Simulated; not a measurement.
# Hf2CO2 (MXene monolayer): converging the G0W0 gap, part 2 of 2

Aim: see how the G0W0 gap of Hf2CO2 (MXene monolayer) on PBE moves with empty bands and screening cutoff, and what each rung costs.

G0W0 on PBE, plane waves, PAW; PAW set soft_1. Known limits of the many-body steps: not at the basis limit; coarse mesh for a sheet; no spin-orbit coupling.

So far. Step 5 (817 empty bands, screening to 112.5 eV): Against the run with 9×9×1 mesh, 445 empty bands, screening to 75 eV, PAW set soft_1 files, the gap moves by +0.07 eV.

## (6) Changing the k mesh: 6×6×1 mesh, 206 empty bands, screening to 45 eV, PAW set soft_1 files

A second mesh at equal bands and cutoff isolates the sampling error. Bands and cutoff differ from the step before, so it is read against an earlier run that matches them.

File input.yaml:

```yaml
crystal:
  lattice:
    - [3.2745660404, 0.0, 0.0]
    - [-1.6372830202, 2.8358573773, 0.0]
    - [0.0, 0.0, 32.5]
  atoms:
    - { symbol: C, position: [0.0, 0.0, 0.5] }
    - { symbol: Hf, position: [0.3333333333, 0.6666666667, 0.5424288246] }
    - { symbol: Hf, position: [0.6666666667, 0.3333333333, 0.4575711754] }
    - { symbol: O, position: [0.6666666667, 0.3333333333, 0.5711778524] }
    - { symbol: O, position: [0.3333333333, 0.6666666667, 0.4288221476] }
  periodic: [true, true, false]
kpoints:
  mp_grid: { grid: [6, 6, 1] }
hamiltonian:
  xc: pbe
  pseudopotentials: { kind: paw, paw: { folder: soft_1 } }
scf:
  occupations: { method: fixed }
gw:
  n_empty_bands: 206
  ecut_chi: 45.0
  qp_bands: [v2, c2]
  qp_kpoints: band_edges
  screening: { model: contour_deformation }
```

Run with:

```console
dft run input.yaml --threads 2 --pin off --max-ram 73728MiB --backend cuda --events-out ev --progress --plain --runs-dir out --devices 1 --max-vram 13GiB
```

Numbers of over 12 decimals in the logs are rounded to 6 here.

The program printed:

```text
GPUs: using 1 of 1 available (devices: 1).
[...]
GPU FFT provider: cuFFT
GPU libraries: cuBLAS 13.8.2, cuFFT 12.4.0, cuSOLVER 12.3.4
Crystal: 5 atoms, lattice volume = 301.802 Å³
Basis set: ecut = 420 eV, 6049 PW (Γ)
Bands: 41, of which v1, the nominal top of the filled ones, is band 34 counted from 1 (33 counted from 0)
Symmetry: 12 space group operations
[...]
k-points: 7 of 36
[...]
1    36     -2.2008   -12.1054    -4.4165   -17.5700  0.7426    -1.1046    -1.1526  root
[...]
6    33     -7.7475   -21.8294     3.6927   -17.9362  0.7120    -7.9493    -7.9480  root
     6    34     -7.7475   -21.8294     3.6927   -17.9362  0.7120    -7.9493    -7.9480  root
     6    35     -2.7628   -11.9952    -4.2784   -17.3021  0.7492    -1.6888    -1.7343  root
     6    36     -1.7788   -10.8199    -4.6874   -16.5027  0.7403    -0.7399    -0.7833  root
[key lines of the parts left out:]
SCF converged after 10 iterations
Free energy (F): -32836.587471 eV
Fermi energy:    -5.322554 eV
```

The job ended after 9.5 s (1 × NVIDIA H100 80GB HBM3 (shared by 6 runs) with 2 threads of AMD EPYC 7R13 (Zen 3), shared host; peak memory 1.4 GiB; 9.4 s of CPU time).

This step gave:

```
bands summed                                 : 240
plane waves in the screening matrix          : 197
G0W0 gap on the mesh                         : 1.749 eV
k of the valence top                         : 0, 0, 0
k of the conduction bottom                   : 0, -0.5, 0
starting gap on the mesh                     : 0.9794 eV
least direct G0W0 gap on the computed points : 3.031 eV
```

Against the run with 9×9×1 mesh, 206 empty bands, screening to 45 eV, PAW set soft_1 files, the gap moves by −0.10 eV, while the start moved by −0.04 eV. A band edge is found at another k point on this mesh.

## (7) Changing the k mesh: 3×3×1 mesh, 206 empty bands, screening to 45 eV, PAW set soft_1 files

Edit input.yaml of step 6 so:

```diff
@@ -13,3 +13,3 @@
 kpoints:
-  mp_grid: { grid: [6, 6, 1] }
+  mp_grid: { grid: [3, 3, 1] }
 hamiltonian:
```

The program printed:

```text
GPUs: using 1 of 1 available (devices: 1).
[...]
GPU FFT provider: cuFFT
GPU libraries: cuBLAS 13.8.2, cuFFT 12.4.0, cuSOLVER 12.3.4
Crystal: 5 atoms, lattice volume = 301.802 Å³
Basis set: ecut = 420 eV, 6049 PW (Γ)
Bands: 41, of which v1, the nominal top of the filled ones, is band 34 counted from 1 (33 counted from 0)
Symmetry: 12 space group operations
[...]
k-points: 3 of 9
[...]
1    35     -4.0531   -12.3303    -3.6281   -16.6180  0.7363    -3.3782    -3.3936  root
     1    36     -1.6909   -10.9776    -4.7686   -16.7819  0.6959    -0.8404    -0.6552  root ?
     2    33     -7.6789   -21.5716     3.7440   -17.8090  0.7056    -7.6976    -7.6975  root
     2    34     -7.6789   -21.5716     3.7440   -17.8090  0.7056    -7.6976    -7.6975  root
     2    35     -2.7141   -12.0191    -4.4469   -17.2942  0.7322    -1.8578    -1.8859  root
     2    36     -1.7319   -10.7908    -4.8528   -16.4881  0.7295    -0.8563    -0.8874  root
[key lines of the parts left out:]
SCF converged after 10 iterations
Free energy (F): -32836.386217 eV
Fermi energy:    -5.201576 eV
```

It took 7.8 s on 1 × NVIDIA H100 80GB HBM3 (shared by 6 runs) with 2 threads; peak memory 1.2 GiB; 4.8 s of CPU time.

Numbers from this step:

* bands summed: 240
* plane waves in the screening matrix: 197
* G0W0 gap on the mesh: 1.590 eV
* k of the valence top: 0, 0, 0
* k of the conduction bottom: 0, 0.3333, 0
* starting gap on the mesh: 1.148 eV
* least direct G0W0 gap on the computed points: 2.796 eV

Against the run with 6×6×1 mesh, 206 empty bands, screening to 45 eV, PAW set soft_1 files, the gap moves by −0.16 eV, while the start moved by +0.17 eV. A band edge is found at another k point on this mesh.

## (8) Changing the k mesh: 12×12×1 mesh, 206 empty bands, screening to 45 eV, PAW set soft_1 files

Edit input.yaml of step 7 so:

```diff
@@ -13,3 +13,3 @@
 kpoints:
-  mp_grid: { grid: [3, 3, 1] }
+  mp_grid: { grid: [12, 12, 1] }
 hamiltonian:
```

The program printed:

```text
GPUs: using 1 of 1 available (devices: 1).
[...]
GPU FFT provider: cuFFT
GPU libraries: cuBLAS 13.8.2, cuFFT 12.4.0, cuSOLVER 12.3.4
Crystal: 5 atoms, lattice volume = 301.802 Å³
Basis set: ecut = 420 eV, 6049 PW (Γ)
Bands: 41, of which v1, the nominal top of the filled ones, is band 34 counted from 1 (33 counted from 0)
Symmetry: 12 space group operations
[...]
k-points: 19 of 144
[...]
1    36     -2.7815   -12.0222    -4.0960   -17.1758  0.7599    -1.6843    -1.7239  root
[...]
17    33     -7.7207   -21.0149     3.4144   -17.3908  0.7171    -7.9319    -7.9305  root
    17    34     -7.4204   -20.7773     3.2523   -17.3027  0.7280    -7.6443    -7.6427  root
    17    35     -2.9684   -11.9507    -4.0289   -17.0190  0.7569    -1.8880    -1.9291  root
    17    36     -1.8449   -11.2424    -4.5491   -16.8478  0.7440    -0.7436    -0.7886  root
[key lines of the parts left out:]
SCF converged after 10 iterations
Free energy (F): -32836.601428 eV
Fermi energy:    -5.338845 eV
```

It took 50 s on 1 × NVIDIA H100 80GB HBM3 (shared by 6 runs) with 2 threads; peak memory 1.8 GiB; 76 s of CPU time.

This step gave:

| Property | Result |
| --- | --- |
| bands summed | 240 |
| plane waves in the screening matrix | 197 |
| G0W0 gap on the mesh | 1.829 eV |
| k of the valence top | 0, 0, 0 |
| k of the conduction bottom | 0, -0.5, 0 |
| starting gap on the mesh | 0.9890 eV |
| least direct G0W0 gap on the computed points | 3.113 eV |

Against the run with 3×3×1 mesh, 206 empty bands, screening to 45 eV, PAW set soft_1 files, the gap moves by +0.24 eV, while the start moved by −0.16 eV. A band edge is found at another k point on this mesh.

## (9) The runs together

Times are wall times on 1 × NVIDIA H100 80GB HBM3 (shared by 6 runs) with 2 threads of AMD EPYC 7R13 (Zen 3), shared host, good to a factor of about two.

```csv
mesh,files,frequency,bands summed,cutoff (eV),start (eV),G0W0 (eV),time,host memory (GiB)
9×9×1,PAW set soft_1,contour deformation,107,22.5,1.016,1.813,24 s,1.2
9×9×1,PAW set soft_1,contour deformation,240,45,1.016,1.846,33 s,1.5
9×9×1,PAW set soft_1,contour deformation,479,75,1.016,1.948,73 s,2.2
9×9×1,PAW set soft_1,contour deformation,851,112.5,1.016,2.019,2.7 min,3.7
6×6×1,PAW set soft_1,contour deformation,240,45,0.979,1.749,9.5 s,1.4
3×3×1,PAW set soft_1,contour deformation,240,45,1.148,1.590,7.8 s,1.2
12×12×1,PAW set soft_1,contour deformation,240,45,0.989,1.829,50 s,1.8
```

The parts of the quasiparticle energy at the two band edges (eV; QP = start + Σx + Σc − Vxc):

```csv
run,edge,start,Σx,Σc,Vxc,Z,QP
107 bands,valence top,-5.34,-19.68,2.29,-17.66,0.77,-5.06
107 bands,conduction bottom,-4.32,-12.78,-2.79,-16.65,0.78,-3.25
240 bands,valence top,-5.34,-19.68,2.06,-17.66,0.75,-5.29
240 bands,conduction bottom,-4.32,-12.78,-2.99,-16.65,0.77,-3.44
479 bands,valence top,-5.34,-19.68,1.80,-17.66,0.75,-5.55
479 bands,conduction bottom,-4.32,-12.78,-3.15,-16.65,0.76,-3.60
851 bands,valence top,-5.34,-19.68,1.60,-17.66,0.74,-5.75
851 bands,conduction bottom,-4.32,-12.78,-3.27,-16.65,0.76,-3.73
```

## (10) What came out

```
107 bands, 22.5 eV                  : 1.813 eV
240 bands, 45 eV                    : 1.846 eV
479 bands, 75 eV                    : 1.948 eV
851 bands, 112.5 eV                 : 2.019 eV
estimated limit in bands and cutoff : 2.11 eV
mesh and start                      : 9×9×1, PBE
```

What this shows: A line in one over the bands through the two highest rungs gives 2.11 eV, +0.09 eV from the top rung; the pair below gives 2.05 eV, so the estimate is still climbing. The rungs stand 0.30 eV (107 bands), 0.27 eV (240 bands), 0.16 eV (479 bands) and 0.09 eV (851 bands) from it. From 107 to 851 bands the gap moves by +0.21 eV while the time grows 6.7-fold. Σc changes by −0.69 eV at the valence top and −0.48 eV at the conduction bottom, so the levels themselves move more than the gap between them. On the 6×6×1 mesh in place of 9×9×1 the gap differs by −0.10 eV, of which −0.04 eV is already in the start. On the 3×3×1 mesh in place of 9×9×1 the gap differs by −0.26 eV, of which +0.13 eV is already in the start. On the 12×12×1 mesh in place of 9×9×1 the gap differs by −0.02 eV, of which −0.03 eV is already in the start. The cheapest rung within 0.1 eV of this estimate is that with 851 bands (2.7 min). The 9×9×1 mesh misses a band edge: over a band path and its finer mesh (run apart) the PBE gap is 0.98 eV, so the G0W0 gap over the zone may lie about 0.04 eV below its value on the mesh. The mesh in the plane is coarse for a sheet; gap and any exciton binding can still move on denser ones. The many-body steps are scalar-relativistic: spin-orbit coupling is not in them.

[Paths, hosts, dates, memory and timing lines, banners, echoed tables and standing remarks are left out of the program output.]

[Logs are printed without paths, hosts, clocks, repeated set-up lines and the standing remarks that a program may print on its own settings, such as how far it seeks lower states.]

[Runs of the session that timed out or met a known fault of the program may be left out.]

[Cells called generated may have been cut or substituted from an entry of the Crystallography Open Database or the Materials Project.]

[Hosts, paths, dates, database ids (printed as entryN), source tags and the programs' standing remarks are cut or masked in the printed files.]
